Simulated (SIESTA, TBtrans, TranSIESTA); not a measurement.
# Transport through Ga chain with two Cl atoms in line (relaxed at zero bias, lead layers held), part 3 of 5

Wanted: T(E) and the current-voltage curve of Ga chain with two Cl atoms in line (relaxed at zero bias, lead layers held). The current runs along the third cell vector; the first and last atoms are layers of the leads.

SIESTA 5.4.2, TranSIESTA 5.4.2 and TBtrans 5.4.2; PBE, numerical atomic orbitals (DZP), PseudoDojo norm-conserving files converted to PSML; Green functions with half-infinite leads (the session's first sound run).

So far. Step 3 (Bulk run of the lead): SIESTA lists orbital radii in bohr. The longest on the lead's atoms, 7.97 bohr, is 4.22 Å, so two such orbitals overlap up to 8.43 Å; the nearest atoms of layers two apart are 10.20 Å apart. The projectors of the pseudopotentials let the Hamiltonian reach a little farther than the overlap. Step 4 (Self-consistent junction, 0 V): The open region is not held to a fixed charge; it ends 0.1 electron over neutrality, which is much: levels can be shifted.

### Step 5. T(E) at 0 V

This step: PBE, numerical atomic orbitals (DZP), PseudoDojo norm-conserving files converted to PSML; open system by non-equilibrium Green functions (TBtrans 5.4.2).

With the Hamiltonian fixed, the transmission follows on an energy grid along the real axis; no further self-consistency is needed.

The input, TBT.fdf:

```
TS.Voltage 0 eV
%block TBT.k
  1 0 0 0.0
  0 1 0 0.0
  0 0 1 0.0
%endblock TBT.k
%block TBT.Contour.line
  from -2.0125 eV to 2.0125 eV
  delta 0.025 eV
  method mid-rule
%endblock TBT.Contour.line
TBT.T.Bulk true
TBT.DOS.Gf true
TBT.T.Eig 3
TBT.Elecs.Eta 0.0001 eV
TBT.DOS.A true
TBT.Current.Orb true
%include DEV.fdf
```

Started as:

```sh
$ OMP_NUM_THREADS=1 mpirun -n 2 tbtrans TBT.fdf > main.tbt0.out
```

The log of the run:

```text
[set-up: chosen lines alone; mixer, timer, moment and ruler lines and repeats of a warning are left out throughout]
                           *  WELCOME TO TBtrans  *
reinit: Reading from file TBT.fdf
reinit: System Label: DEV
tbt: Number of transport k-points = 1
tbt: Electronic temperature (reference)             =  300.0000 K
tbt: No applied bias
tbt:           >> Electrodes <<
tbt: >> Left
tbt:   Chemical shift                               =    0.000000 eV
tbt:   Electronic temperature                       =  300.000000 K
tbt:   Electrode self-energy imaginary Eta          =  0.1000E-03 eV
tbt: >> Right
tbt:   Chemical shift                               =    0.000000 eV
tbt:   Electronic temperature                       =  300.000000 K
tbt:   Electrode self-energy imaginary Eta          =  0.1000E-03 eV
ts:              >> TBtrans contour <<
 Left principal cell is extending out with 64 elements:
    Atom 3 connects with atom 1
    Orbital 52 connects with orbital 16
    Hamiltonian value: |H(52,124)|@R=2 =  0.653E-10 eV
    Overlap          :  S(52,124)|@R=2 =   0.00
 Right principal cell is extending out with 64 elements:
    Atom 1 connects with atom 3
    Orbital 16 connects with orbital 52
    Hamiltonian value: |H(16,214)|@R=-2 =  0.653E-10 eV
    Overlap          :  S(16,214)|@R=-2 =   0.00
Region (6): [A]-device
  [ 4 -- 9 ]
  [ 1 -- 3 ]
  [ 4 -- 6 ]
  [ 10 -- 12 ]
  [ 7 -- 9 ]
Region (2): [TRI] device region
tbt: [memory] sum of electrode and sparse: 998.047 kB
tbt: Estimated file size of DEV.TBT.nc: 4.597 MB
[...]
Currents (ensure entire Fermi function window):
Left -> Right, V [V] / I [A]:  0.00000     V /  0.00000     A
Left -> Right, V [V] / P [W]:  0.00000     V /  0.00000     W
```

Elapsed: 2.2 s, on 2 MPI ranks of Arm Neoverse V2, shared host; peak memory 0.18 GiB.

This step gave:

| Property | Result |
| --- | --- |
| transmission at the Fermi level | 0.1487 |
| open channels of the lead | 2.999 |
| conductance | 0.1495 G₀ |
| thermopower | -1.131 μV/K |

One spin; set to 0 where a lead has no channel. Transmission against energy, zero at the Fermi level:

| energy (eV) | transmission |
| --- | --- |
| -2.000 | 0.0597 |
| -1.800 | 0.0579 |
| -1.600 | 0.0555 |
| -1.400 | 0.0123 |
| -1.200 | 0.0619 |
| -1.000 | 0.0672 |
| -0.800 | 0.0736 |
| -0.600 | 0.0821 |
| -0.400 | 0.0931 |
| -0.225 | 0.238 |
| -0.200 | 0.188 |
| 0.000 | 0.149 |
| 0.200 | 0.164 |
| 0.400 | 0.187 |
| 0.600 | 0.215 |
| 0.800 | 0.245 |
| 1.000 | 0.274 |
| 1.200 | 0.298 |
| 1.400 | 0.313 |
| 1.575 | 0.317 |
| 1.600 | 0.316 |
| 1.800 | 0.308 |
| 2.000 | 0.290 |

Mulliken DOS an atom, one spin over height of the atomic layer and energy from the Fermi level.

Ten even steps from '0' (0.01 states/eV) to '9' (1.35 states/eV), each cell a mean:
```
030030
030030
030030
040040
040040
140041
140041
240042
340043
440044
640046
960069
630036
000000
000000
000000
000000
000000
000000
000000
000000
000000
```
Columns: height of the atomic layer (Å) from 8.69 to 20.5 (not evenly spaced); rows upwards: energy from the Fermi level (eV) from -2 to 2.

One spin. Open channels of the lead against energy, zero at the Fermi level:

| energy (eV) | open channels of the lead |
| --- | --- |
| -2.000 | 1.000 |
| -1.900 | 1.000 |
| -1.800 | 1.000 |
| -1.700 | 1.000 |
| -1.600 | 1.000 |
| -1.500 | 1.000 |
| -1.400 | 1.000 |
| -1.300 | 1.000 |
| -1.200 | 1.000 |
| -1.100 | 1.000 |
| -1.000 | 1.000 |
| -0.900 | 1.000 |
| -0.800 | 1.000 |
| -0.700 | 1.000 |
| -0.600 | 1.000 |
| -0.500 | 1.000 |
| -0.400 | 1.000 |
| -0.300 | 1.000 |
| -0.200 | 3.00 |
| -0.100 | 3.00 |
| 0.000 | 3.00 |
| 0.100 | 3.00 |
| 0.200 | 3.00 |
| 0.300 | 3.00 |
| 0.400 | 3.00 |
| 0.500 | 3.00 |
| 0.600 | 3.00 |
| 0.700 | 3.00 |
| 0.800 | 3.00 |
| 0.900 | 3.00 |
| 1.000 | 3.00 |
| 1.100 | 3.00 |
| 1.200 | 3.00 |
| 1.300 | 3.00 |
| 1.400 | 3.00 |
| 1.500 | 3.00 |
| 1.600 | 3.00 |
| 1.700 | 3.00 |
| 1.800 | 3.00 |
| 1.900 | 3.00 |
| 2.000 | 3.00 |

The density of states, device has structure finer than the step of the table below, so its rows give means over 0.1 eV, whole bins alone (the curve runs from -2 to 2 eV). Peaks (eV: height): -0.23: 9.16.

One spin; device region. Table of density of states, device by energy, zero at the Fermi level; means over each step:

| energy (eV) | density of states, device (states/eV) |
| --- | --- |
| -1.9 | 0.265 |
| -1.8 | 0.264 |
| -1.7 | 0.262 |
| -1.6 | 0.257 |
| -1.5 | 0.146 |
| -1.4 | 0.120 |
| -1.3 | 0.260 |
| -1.2 | 0.269 |
| -1.1 | 0.273 |
| -1.0 | 0.276 |
| -0.9 | 0.280 |
| -0.8 | 0.284 |
| -0.7 | 0.289 |
| -0.6 | 0.294 |
| -0.5 | 0.300 |
| -0.4 | 0.307 |
| -0.3 | 0.322 |
| -0.2 | 6.28 |
| -0.1 | 4.55 |
| 0.0 | 3.62 |
| 0.1 | 3.12 |
| 0.2 | 2.79 |
| 0.3 | 2.56 |
| 0.4 | 2.37 |
| 0.5 | 2.23 |
| 0.6 | 2.10 |
| 0.7 | 2.00 |
| 0.8 | 1.91 |
| 0.9 | 1.83 |
| 1.0 | 1.75 |
| 1.1 | 1.69 |
| 1.2 | 1.63 |
| 1.3 | 1.58 |
| 1.4 | 1.53 |
| 1.5 | 1.48 |
| 1.6 | 1.44 |
| 1.7 | 1.41 |
| 1.8 | 1.38 |
| 1.9 | 1.35 |

The eigenchannel transmission by energy, zero at the Fermi level:

| energy (eV) | channel 1 | channel 2 | channel 3 |
| --- | --- | --- | --- |
| -2.000 | 0.0597 | 1.0e-12 | 0 |
| -1.900 | 0.0586 | 1.0e-12 | 0 |
| -1.800 | 0.0579 | 1.0e-12 | 0 |
| -1.700 | 0.0572 | 1.0e-12 | 0 |
| -1.600 | 0.0555 | 1.0e-12 | 0 |
| -1.500 | 0.0378 | 1.0e-12 | 0 |
| -1.400 | 0.0123 | 1.1e-12 | 0 |
| -1.300 | 0.0579 | 1.1e-12 | 0 |
| -1.200 | 0.0619 | 1.1e-12 | 0 |
| -1.100 | 0.0645 | 1.1e-12 | 0 |
| -1.000 | 0.0672 | 1.1e-12 | 0 |
| -0.900 | 0.0702 | 1.1e-12 | 2.6e-14 |
| -0.800 | 0.0736 | 1.1e-12 | 7.9e-14 |
| -0.700 | 0.0776 | 1.1e-12 | 2.6e-13 |
| -0.600 | 0.0821 | 1.1e-12 | 1.0e-12 |
| -0.500 | 0.0872 | 5.3e-12 | 5.3e-12 |
| -0.400 | 0.0931 | 4.8e-11 | 4.8e-11 |
| -0.300 | 0.0996 | 2.3e-9 | 2.3e-9 |
| -0.200 | 0.107 | 0.0406 | 0.0406 |
| -0.100 | 0.115 | 0.0173 | 0.0173 |
| 0.000 | 0.124 | 0.0122 | 0.0122 |
| 0.100 | 0.134 | 0.0101 | 0.0101 |
| 0.200 | 0.145 | 0.00910 | 0.00910 |
| 0.300 | 0.157 | 0.00862 | 0.00862 |
| 0.400 | 0.170 | 0.00843 | 0.00843 |
| 0.500 | 0.184 | 0.00843 | 0.00843 |
| 0.600 | 0.198 | 0.00853 | 0.00853 |
| 0.700 | 0.213 | 0.00872 | 0.00872 |
| 0.800 | 0.227 | 0.00895 | 0.00895 |
| 0.900 | 0.241 | 0.00919 | 0.00919 |
| 1.000 | 0.255 | 0.00941 | 0.00941 |
| 1.100 | 0.267 | 0.00960 | 0.00960 |
| 1.200 | 0.278 | 0.00973 | 0.00973 |
| 1.300 | 0.287 | 0.00979 | 0.00979 |
| 1.400 | 0.293 | 0.00976 | 0.00976 |
| 1.500 | 0.297 | 0.00965 | 0.00965 |
| 1.600 | 0.298 | 0.00945 | 0.00945 |
| 1.700 | 0.296 | 0.00919 | 0.00919 |
| 1.800 | 0.291 | 0.00886 | 0.00886 |
| 1.900 | 0.283 | 0.00850 | 0.00850 |
| 2.000 | 0.274 | 0.00811 | 0.00811 |

The conductance is 0.149 G0. The largest eigenchannels at the Fermi level pass 0.12, 0.012 and 0.012. The thermopower is negative, since T(E) rises through the Fermi level. By hand: With G0 = 2e²/h = 77.48 µS, G = 0.149 × 77.48 µS = 11.6 µS, a resistance of 86.3 kΩ. The shot noise follows from the channels: F = ΣT(1 − T)/ΣT = 0.133 / 0.149 = 0.89.

### Step 6. Self-consistent junction under bias, bias 0.25 V

This step: PBE, numerical atomic orbitals (DZP), PseudoDojo norm-conserving files converted to PSML; open system by non-equilibrium Green functions (TranSIESTA 5.4.2).

The lower lead's level is set to +0.125 eV and the upper one's to -0.125 eV. The run starts from the density of the voltage before, since a large jump in bias often fails to converge.

The input, DEV.fdf:

```
SystemLabel DEV
NumberOfAtoms 12
NumberOfSpecies 2
%block ChemicalSpeciesLabel
  1 31 Ga
  2 17 Cl
%endblock ChemicalSpeciesLabel
LatticeConstant 1.0 Ang
%block LatticeVectors
  9.000000 0.000000 0.000000
  0.000000 9.000000 0.000000
  0.000000 0.000000 29.137000
%endblock LatticeVectors
AtomicCoordinatesFormat Ang
%block AtomicCoordinatesAndAtomicSpecies
  4.500000 4.500000 1.275000 1
  4.500000 4.500000 3.825000 1
  4.500000 4.500000 6.375000 1
  4.500000 4.500000 8.686779 1
  4.500000 4.500000 11.036474 1
  4.500000 4.500000 13.172772 2
  4.500000 4.500000 15.964183 2
  4.500000 4.500000 18.100486 1
  4.500000 4.500000 20.450202 1
  4.500000 4.500000 22.762000 1
  4.500000 4.500000 25.312000 1
  4.500000 4.500000 27.862000 1
%endblock AtomicCoordinatesAndAtomicSpecies
XC.Functional GGA
XC.Authors PBE
PAO.BasisSize DZP
PAO.EnergyShift 0.01 Ry
PAO.SplitNorm 0.15
Mesh.Cutoff 250 Ry
ElectronicTemperature 300 K
Spin non-polarized
MaxSCFIterations 120
SCF.MustConverge true
SCF.DM.Tolerance 0.002
SCF.H.Tolerance 0.03 eV
TS.SCF.DM.Tolerance 0.0001
TS.SCF.H.Tolerance 3.675e-04 Ry
SCF.Mixer.Method Pulay
SCF.Mixer.Weight 0.1
SCF.Mixer.History 4
WriteMullikenPop 1
%block kgrid.MonkhorstPack
  1 0 0 0.0
  0 1 0 0.0
  0 0 6 0.0
%endblock kgrid.MonkhorstPack
%block TS.Elecs
  Left
  Right
%endblock TS.Elecs
%block TS.Elec.Left
  HS ELEC.TSHS
  DM-init bulk
  chemical-potential Left
  semi-inf-direction -A3
  electrode-position 1
  bulk true
  Eta 0.0001 eV
  Out-of-core true
  tbt.Out-of-core false
%endblock TS.Elec.Left
%block TS.Elec.Right
  HS ELEC.TSHS
  DM-init bulk
  chemical-potential Right
  semi-inf-direction +A3
  electrode-position end -1
  bulk true
  Eta 0.0001 eV
  Out-of-core true
  tbt.Out-of-core false
%endblock TS.Elec.Right
%block TS.ChemPots
  Left
  Right
%endblock TS.ChemPots
%block TS.ChemPot.Left
  mu V/2
  contour.eq
    begin
      C-Left
      T-Left
    end
%endblock TS.ChemPot.Left
%block TS.Contour.C-Left
  part circle
  from -40.0 eV + V/2 to -10 kT + V/2
  points 25
  method g-legendre
%endblock TS.Contour.C-Left
%block TS.Contour.T-Left
  part tail
  from prev to inf
  points 10
  method g-fermi
%endblock TS.Contour.T-Left
%block TS.ChemPot.Right
  mu -V/2
  contour.eq
    begin
      C-Right
      T-Right
    end
%endblock TS.ChemPot.Right
%block TS.Contour.C-Right
  part circle
  from -40.0 eV - V/2 to -10 kT - V/2
  points 25
  method g-legendre
%endblock TS.Contour.C-Right
%block TS.Contour.T-Right
  part tail
  from prev to inf
  points 10
  method g-fermi
%endblock TS.Contour.T-Right
TS.Elecs.Neglect.Principal true
TS.Contours.Eq.Pole 2.5 eV
%block TS.Contours.nEq
  neq
%endblock TS.Contours.nEq
%block TS.Contour.nEq.neq
  part line
  from -|V|/2 - 5 kT to |V|/2 + 5 kT
  delta 0.02 eV
  method mid-rule
%endblock TS.Contour.nEq.neq
SaveElectrostaticPotential true
DM.UseSaveDM true
SolutionMethod transiesta
TS.Voltage 0.25 eV
TS.SCF.dQ.Converge false
TS.Contours.nEq.Eta 0.005 eV
```

Started as:

```sh
$ OMP_NUM_THREADS=1 mpirun -n 2 siesta DEV.fdf > main.scf0.25.out
```

The log of the run:

```text
[set-up: chosen lines alone; mixer, timer, moment and ruler lines and repeats of a warning are left out throughout]
                           *  WELCOME TO SIESTA  *
reinit: Reading from file DEV.fdf
reinit: System Label: DEV
Semicore shell(s) with 10 electrons included in the valence for Ga
# WARNING: This information might be incomplete!
siesta: System type = chain
initatomlists: Number of atoms, orbitals, and projectors:     12   206   216
redata: Spin configuration                          = none
redata: Mesh Cutoff                                 =   250.0000 Ry
redata: Max. number of SCF Iter                     =      120
Total number of electrons:   144.000000
siesta: k-grid: Number of k-points = 4
ts: Voltage                                         =    0.2500 Volts
ts: Electronic temperature                          =  300.000000 K
ts: Solution method                                 =    BTD
ts:           >> Electrodes <<
ts: >> Left
ts:   Semi-infinite direction for electrode         = negative wrt. E3
ts:   Chemical shift                                =    0.125000 eV
ts:   Electronic temperature                        =  300.000000 K
ts:   Bulk H, S in electrode region                 =    T
ts: >> Right
ts:   Semi-infinite direction for electrode         = positive wrt. E3
ts:   Chemical shift                                =   -0.125000 eV
ts:   Electronic temperature                        =  300.000000 K
ts:   Bulk H, S in electrode region                 =    T
ts:            >> Residual contour <<
ts:    Number of poles                              =   16
ts:    Number of poles                              =   16
ts:          >> Equilibrium contour <<
ts:         >> non-Equilibrium contour <<
 Left principal cell is extending out with 64 elements:
    Atom 3 connects with atom 1
    Orbital 52 connects with orbital 16
    Hamiltonian value: |H(52,124)|@R=2 =  0.653E-10 eV
    Overlap          :  S(52,124)|@R=2 =   0.00
 Right principal cell is extending out with 64 elements:
    Atom 1 connects with atom 3
    Orbital 16 connects with orbital 52
    Hamiltonian value: |H(16,214)|@R=-2 =  0.653E-10 eV
    Overlap          :  S(16,214)|@R=-2 =   0.00
Attempting to read DM, EDM from TSDE file... Succeeded...
                     *  WELCOME TO TRANSIESTA  *
InitMesh: MESH = 90 x 90 x 288 = 2332800
InitMesh: Mesh cutoff (required, used) =   250.000   270.021 Ry
[...]
transiesta: Charge distribution, target =    144.00000
Total charge                  [Q]  :    144.10015
Device                        [D]  :     65.08878
Left                          [E1] :    38.18176
Left                 / device [C1] :     0.91481
Right                         [E2] :    38.18176
Right                / device [C2] :     0.91480
Other                         [O]  :      0.81824
Excess charge                [dQ]  :  1.00151E-01
ts-q:         D        E1        C1        E2        C2         dQ
ts-q:    64.987    38.182     0.963    38.182     0.784 -0.835E-01
[...]
iscf     Eharris(eV)        E_KS(eV)     FreeEng(eV)     dDmax    Ef(eV) dHmax(eV)
ts-scf:    1   -25681.912712   -25685.632175   -25685.632175  0.066497 -3.676310  4.787476
ts-q:    65.563    38.182     0.331    38.182     1.154  0.230E+00
ts-scf:    2   -25626.472911   -25670.225638   -25670.225638  0.435553 -3.676310 15.769002
ts-q:    65.470    38.182     0.979    38.182     0.971  0.602E+00
ts-scf:    3   -25691.623085   -25690.253694   -25690.253694  0.422823 -3.676310  2.085713
ts-q:    65.243    38.182     0.947    38.182     0.942  0.314E+00
ts-scf:    4   -25687.764126   -25689.002817   -25689.002817  0.020927 -3.676310  0.897444
ts-q:    65.142    38.182     0.925    38.182     0.921  0.170E+00
ts-scf:    5   -25687.464329   -25688.234122   -25688.234122  0.016237 -3.676310  0.288716
ts-q:    65.087    38.182     0.915    38.182     0.912  0.960E-01
ts-scf:    6   -25687.475949   -25687.856329   -25687.856329  0.006583 -3.676310  0.044917
ts-q:    65.093    38.182     0.915    38.182     0.916  0.106E+00
ts-scf:    7   -25687.970368   -25687.913413   -25687.913413  0.003126 -3.676310  0.041607
ts-q:    65.090    38.182     0.915    38.182     0.913  0.100E+00
ts-scf:    8   -25687.846013   -25687.879952   -25687.879952  0.001756 -3.676310  0.025117
ts-q:    65.090    38.182     0.915    38.182     0.915  0.101E+00
ts-scf:    9   -25687.892531   -25687.886120   -25687.886120  0.001299 -3.676310  0.008845
ts-q:    65.090    38.182     0.915    38.182     0.915  0.101E+00
ts-scf:   10   -25687.884787   -25687.885457   -25687.885457  0.000059 -3.676310  0.006772
ts-q:    65.090    38.182     0.915    38.182     0.915  0.101E+00
ts-scf:   11   -25687.883464   -25687.884472   -25687.884472  0.000207 -3.676310  0.003506
ts-q:    65.089    38.182     0.915    38.182     0.914  0.100E+00
ts-scf:   12   -25687.879671   -25687.882070   -25687.882070  0.000078 -3.676310  0.001787
SCF Convergence by DM+H criterion
max |DM_out - DM_in|         :     0.0000775066
max |H_out - H_in|      (eV) :     0.0017873266
     Q(TS) - Q(dev)          :     0.1002041603
SCF cycle converged after 12 iterations
[...]
siesta: E_KS(eV) =           -21679.5178
[...]
Max    1.050512    constrained
[...]
Max    1.050512    constrained
[...]
transiesta: Charge distribution, target =    144.00000
Total charge                  [Q]  :    144.10020
Device                        [D]  :     65.08937
Left                          [E1] :    38.18176
Left                 / device [C1] :     0.91459
Right                         [E2] :    38.18176
Right                / device [C2] :     0.91449
Other                         [O]  :      0.81824
Excess charge                [dQ]  :  1.00204E-01
[...]
siesta: Final energy (eV):
siesta:  Band Struct. =   -2212.582477
siesta:       Kinetic =   17434.667959
siesta:       Hartree =   16504.615522
siesta:         Edftu =       0.000000
siesta:       Eso     =       0.000000
siesta:    Ext. field =       0.000000
siesta:         Exch. =   -5624.645271
siesta:         Corr. =    -310.141935
siesta:     Bulk bias =       0.000000
siesta:   Exch.-corr. =   -5934.787206
siesta:  Ion-electron =  -48784.145419
siesta:       Ion-ion =    -899.868632
siesta:       Ekinion =       0.000000
siesta: D3 dispersion =       0.000000
siesta:         Total =  -21679.517775
ts:         E-dN  =      -0.022014
ts:     Band Stru =   -1006.909790
ts:       Kinetic =    7160.632086
ts:      Ion-elec =  -42518.473841
ts:         Total =  -25687.882070
siesta:         Fermi =      -3.676310
siesta: Atomic forces (eV/Ang):
siesta:      1   -0.000000   -0.000000   -0.128235
siesta:      2   -0.000000   -0.000000   -0.120453
siesta:      3    0.000000   -0.000000    0.248829
siesta:      4    0.000000    0.000000   -1.025682
siesta:      5   -0.000000    0.000000    0.023270
siesta:      6    0.000000    0.000000    0.159353
siesta:      7   -0.000000    0.000000   -0.052725
siesta:      8   -0.000000   -0.000000   -0.169197
siesta:      9    0.000000    0.000000    1.050512
siesta:     10    0.000000    0.000000   -0.049753
siesta:     11    0.000000    0.000000    0.121596
siesta:     12    0.000000    0.000000   -0.100155
siesta: ----------------------------------------
siesta:    Tot    0.000000    0.000000   -0.042640
[...]
WARNING: BASIS_ENTHALPY and BASIS_HARRIS_ENTHALPY files are deprecated. They will be removed in future releases.
[...]
Mulliken Atomic Populations:
Atom #   charge [q] valence [e]  Species
     1     0.000008   12.999992  Ga
     2     0.002243   12.997757  Ga
     3    -0.050425   13.050425  Ga
     4    -0.163273   13.163273  Ga
     5     0.102925   12.897075  Ga
     6     0.042241    6.957759  Cl
     7     0.054578    6.945422  Cl
     8     0.116789   12.883211  Ga
     9    -0.157168   13.157168  Ga
    10    -0.050476   13.050476  Ga
    11     0.002345   12.997655  Ga
    12     0.000008   12.999992  Ga
--------------------
 Total    -0.100204
[...]
dhscf: Vacuum level (max, mean) =    0.283305    0.053842 eV
[...]
Job completed
Job completed
```

Elapsed: 22 s, on 2 MPI ranks; peak memory 0.73 GiB.

Electrostatic, mean over the points within 1.5 Å of the atoms' projections. Table of potential energy less that at 0 V, bias 0.25 V by z:

| z (Å) | potential energy less that at 0 V, bias 0.25 V (eV) |
| --- | --- |
| 0 | 0.125 |
| 1 | 0.125 |
| 2 | 0.124 |
| 3 | 0.124 |
| 4 | 0.124 |
| 5 | 0.124 |
| 6 | 0.125 |
| 7 | 0.123 |
| 8 | 0.126 |
| 9 | 0.133 |
| 10 | 0.131 |
| 11 | 0.127 |
| 12 | 0.0893 |
| 13 | 0.0745 |
| 14 | 0.0469 |
| 15 | -0.0391 |
| 16 | -0.0748 |
| 17 | -0.0873 |
| 18 | -0.126 |
| 19 | -0.134 |
| 20 | -0.135 |
| 21 | -0.130 |
| 22 | -0.124 |
| 23 | -0.126 |
| 24 | -0.126 |
| 25 | -0.125 |
| 26 | -0.125 |
| 27 | -0.125 |
| 28 | -0.125 |
| 29 | -0.126 |

The open region is not held to a fixed charge; it ends 0.1 electron over neutrality, which is much: levels can be shifted.

(Part 3 of 5 ends here.)

[Logs are printed without paths, hosts, clocks, repeated set-up lines and the standing remarks that a program may print on its own settings, such as how far it seeks lower states.]

[Hosts, paths, dates, database ids (printed as entryN), source tags and the programs' standing remarks are cut or masked in the printed files.]

[The hand estimate by Mott's formula is printed only where it lies within 25 % of the full integral.]
